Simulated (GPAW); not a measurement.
Computed results, one entry a study.

```xyz
3
Lattice="3.252 0.000 0.000 -1.626 2.816 0.000 0.000 0.000 19.252" Properties=species:S:1:pos:R:3 subject="STM contrast on 2H-WSSe monolayer" method="GPAW, PAW setups; slab in vacuum (and 1 further level or step)" program="GPAW 26.7.0" settings_of_one_run="mode pw, cutoff 400 eV, PBE, k mesh (12, 12), fermi-dirac smearing, smearing width 0.05 eV, nbands 160, dipole on, probe 5.8 Å, height 3 Å, vac 8 Å, STM (-0.5, 0.5) V" cost="3 runs, 6.7 min in all on 1 thread of Arm Neoverse V2, shared host (the runs of this entry)" notes="The levels nearest the Fermi level on the mesh lie 1.70 eV apart, so the slab is gapped there: the smearing puts the Fermi level inside the gap, and from either face the ionisation energy is the work function plus 0.85 eV. Both are Kohn-Sham levels on the mesh, and semilocal gaps are too small, so the affinity tends to come out too large and the ionisation energy too small. The relaxation of atoms and cell ran in a fully periodic cell without the dipole layer, so the atoms of this polar layer felt a small spurious field. The layer’s cell and atoms come from the relaxation; spin-orbit coupling and temperature are left out." work_function_upper_and_lower_face_fermi_level_placed_in_the_gap_by_the_smearing="4.944 and 4.213 eV" ionisation_energy_from_the_upper_face_highest_filled_level_on_the_mesh="5.80 eV" electron_affinity_from_the_upper_face_lowest_empty_kohn_sham_level_on_the_mesh="4.10 eV" dipole_along_the_normal="-0.0369 e Å"
Se    0.000    1.877    8.000
W     0.000    0.000    9.714
S     0.000    1.877   11.251
```

[Logs are printed without paths, hosts, clocks, repeated set-up lines and the standing remarks that a program may print on its own settings, such as how far it seeks lower states.]

[Hosts, paths, dates, database ids (printed as entryN), source tags and the programs' standing remarks are cut or masked in the printed files.]
